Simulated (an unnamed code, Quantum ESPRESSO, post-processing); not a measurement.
# Screening and band shifts of Ga2SSe, 1 layer, part 2 of 2

Aim: how Ga2SSe, 1 layer screens a field along its normal, and what the field does to its bands.

Quantum ESPRESSO 7.5; plane-wave DFT, RPBE, GBRV ultrasoft pseudopotentials made under PBE; geometry and cross-check by the unnamed code with PAW datasets.

So far. Step 13 (Band structure: field 0.3 V/Å): Along this path the valence top lies between K and Γ and the conduction bottom at Γ. Step 14 (Valence density): The density integrates to 50.000 electrons, as the 50 of the input ask.

## Step 17: Polarisability from the dipole between 0 and 0.1 V/A

Numbers from this step:

```
change of slope in the vacuum : 0.10000 eV/Å
polarisability a cell         : 6.242 Å³
sheet polarisability 4πα/A    : 6.540 Å
```

Table of change of the potential energy, second field less first by z:

```tsv
z (Å)	change of the potential energy, second field less first (eV)
0	-0.369
1	-0.643
2	-0.543
3	-0.443
4	-0.343
5	-0.243
6	-0.146
7	-0.0607
8	-0.0213
9	-0.0160
10	-0.00994
11	0.00124
12	0.0139
13	0.0190
14	0.0391
15	0.109
16	0.204
17	0.303
18	0.403
19	0.503
20	0.603
21	0.417
```

## Step 18: Dipole against field

Dipole along the normal, dipole moment against applied field:

```tsv
applied field (V/Å)	dipole along the normal, dipole moment (e·Å)
0.000	-0.0183
0.100	0.0250
0.200	0.0684
0.300	0.112
```

## Step 19: Cross-check with the unnamed code: field 0.1 V/Å

A second code with its own PAW datasets, on the same atoms.

Level of this step: plane-wave DFT, PBE, unnamed-code PAW (unnamed code).

The input, input.yaml:

```yaml
crystal:
  lattice:
    - [3.7213867805, 0.0, 0.0]
    - [-1.8606933902, 3.2228154892, 0.0]
    - [0.0, 0.0, 21.4796752986]
  atoms:
    - { symbol: Se, position: [0.3333333333, 0.6666666667, 0.3921575105] }
    - { symbol: Ga, position: [0.0, 0.0, 0.448568821] }
    - { symbol: Ga, position: [0.0, 0.0, 0.5635301605] }
    - { symbol: S, position: [0.3333333333, 0.6666666667, 0.6120063379] }
kpoints:
  mp_grid: { grid: [12, 12, 1] }
hamiltonian:
  xc: pbe
scf:
  occupations: { method: fermi_dirac, width: 0.054 }
  convergence: { dr2_threshold: 1.0e-09 }
efield:
  axis: 3
  dipole_correction: true
  ramp_position: 0.97
  ramp_width: 0.04
  amplitude: 0.1
output:
  write_potential: true
  write_density: true
  volumetric_format: npy
```

Launch:

```
$ dft run input.yaml --threads 4 --pin off --max-ram 8192MiB --backend cpu --events-out ev --progress --plain --runs-dir out
```

Run time: 9.1 s. Hardware: 4 threads of Arm Neoverse N1, shared host; peak memory 0.6 GiB; 35 s of CPU time.

Numbers from this step:

- free energy: -13939.6395 eV
- Fermi energy: -0.5495 eV
- gap by band count: 2.023 eV
- dipole along the normal: 0.02562 e·Å

At 0.1 V/Å the unnamed code's dipole is 0.0256 e Å against 0.0250 from pw.x, under another functional.

## Step 20: Cross-check with the unnamed code: field -0.1 V/Å

input.yaml is the input of step 19 with these lines changed:

```diff
@@ -22,3 +22,3 @@
   ramp_width: 0.04
-  amplitude: 0.1
+  amplitude: -0.1
 output:
```

Run time: 8.9 s. Hardware: 4 threads; peak memory 0.59 GiB; 34 s of CPU time.

This step gave:

- free energy: -13939.6431 eV
- Fermi energy: -0.5800 eV
- gap by band count: 2.020 eV
- dipole along the normal: -0.06131 e·Å

## Step 21: Dipole against field, the unnamed code

Dipole along the normal, dipole moment against applied field:

```tsv
applied field (V/Å)	dipole along the normal, dipole moment (e·Å)
-0.1000	-0.0613
0.0000	-0.0178
0.1000	0.0256
```

## Step 22: Self-consistent run, with K_POINTS = [4, 4, 1] and conv_thr = 1e-05

A sensitivity test on the input.

Level of this step: plane-wave DFT, RPBE, GBRV ultrasoft pseudopotentials made under PBE (Quantum ESPRESSO 7.5). input_dft overrides the functional of the files.

The input, f1.w0.in:

```
&control
  prefix = 'f1.w0'
  outdir = './out'
  pseudo_dir = './pseudo'
  calculation = 'scf'
  tprnfor = .true.
  tefield = .true.
  dipfield = .true.
/
&system
  ibrav = 0
  nat = 4
  ntyp = 3
  ecutwfc = 40
  ecutrho = 200
  input_dft = 'rpbe'
  occupations = 'smearing'
  smearing = 'fd'
  degauss = 0.004
  edir = 3
  emaxpos = 0.97
  eopreg = 0.04
  eamp = 0.00194469
/
&electrons
  conv_thr = 1e-05
  mixing_beta = 0.4
  electron_maxstep = 120
  mixing_mode = 'plain'
/
ATOMIC_SPECIES
  Se  78.9710  se_pbe_v1.uspp.F.UPF
  Ga  69.7230  ga_pbe_v1.4.uspp.F.UPF
  S   32.0600  s_pbe_v1.4.uspp.F.UPF
CELL_PARAMETERS angstrom
  3.72138678049363 -0.00000000000000 0.00000000000000
  -1.86069339024682 3.22281548921507 0.00000000000000
  0.00000000000000 0.00000000000000 21.47967529860000
ATOMIC_POSITIONS crystal
  Se  0.333333333333 0.666666666667 0.392157510541
  Ga  -0.000000000000 -0.000000000000 0.448568821005
  Ga  -0.000000000000 -0.000000000000 0.563530160454
  S   0.333333333333 0.666666666667 0.612006337900
K_POINTS automatic
  4 4 1 0 0 0
```

Launch:

```
$ OMP_NUM_THREADS=1 mpirun -n 4 pw.x -nk 1 -in f1.w0.in > f1.w0.out
```

The changed values were drawn from a wide range, not chosen for quality; the comparison shows what they did here together.

Beside the run it was changed from:

```tsv
quantity	this run	unchanged run	difference
dipole along the normal (e·Å)	0.02484	0.02502	-1.9e-4
free energy (eV)	-12229.73	-12229.83	0.10
SCF iterations	10	8
```

The free energy moves by +26 meV an atom.

This run starts from superposed atoms, the unchanged one from a saved density, so their iteration counts don't compare.

The physical values in this table move by up to 0.75 %.

## Step 23: A check by hand

α = Δp/E = (0.02502 − (-0.01832)) e Å / 0.1 V/Å = 0.4335 e Å²/V; times e/(4πε₀) = 14.40 V Å this is 6.242 Å³. With A = 11.993 Å², 4πα/A = 6.540 Å.

## Step 24: Outcome

```
polarisability along the normal, a cell    : 6.24 Å³
sheet polarisability 4πα/A                 : 6.54 Å
dipole without a field                     : -0.0183 e·Å
Kohn-Sham ionisation potential, upper face : 6.07 eV
gap along the path at 0 V/Å                : 2.12 eV
gap along the path at 0.2 V/Å              : 2.12 eV
gap along the path at 0.3 V/Å              : 2.12 eV
```

In words: The sheet answers a field with a polarisability of 6.24 Å³ a cell, or 4πα/A = 6.54 Å (RPBE, GBRV ultrasoft (made under PBE)). In pw.x the dipole follows the field linearly over the range tried. A perfect conductor 6.54 Å thick would screen alike; the outer atoms lie 4.72 Å apart. At 0.1 V/Å the sheet takes 0.654 eV off the potential drop. At 0.2 V/Å the gap along the path is unchanged within 0.01 eV. Quantum ESPRESSO and the unnamed code give 6.242 and 6.258 Å³ for the polarisability (pw.x from 0 and 0.1 V/Å, the unnamed code from ±0.1 V/Å, under PBE), which agree. The ions stay at their zero-field places, so this is the electrons' response alone. Semilocal gaps are too small, and in strong fields empty levels can belong to the vacuum. Spin-orbit coupling is left out; depending on the atoms that carry the levels of interest, it can split and shift them by tens to hundreds of meV.

[Logs are printed without paths, hosts, clocks, repeated set-up lines and the standing remarks that a program may print on its own settings, such as how far it seeks lower states.]

[Hosts, paths, dates, database ids (printed as entryN), source tags and the programs' standing remarks are cut or masked in the printed files.]

[Maps of the electrostatic potential energy from the unnamed code leave out the sawtooth potential of an applied field or a dipole correction, so their vacuum need not be flat; planar profiles and work functions include it.]
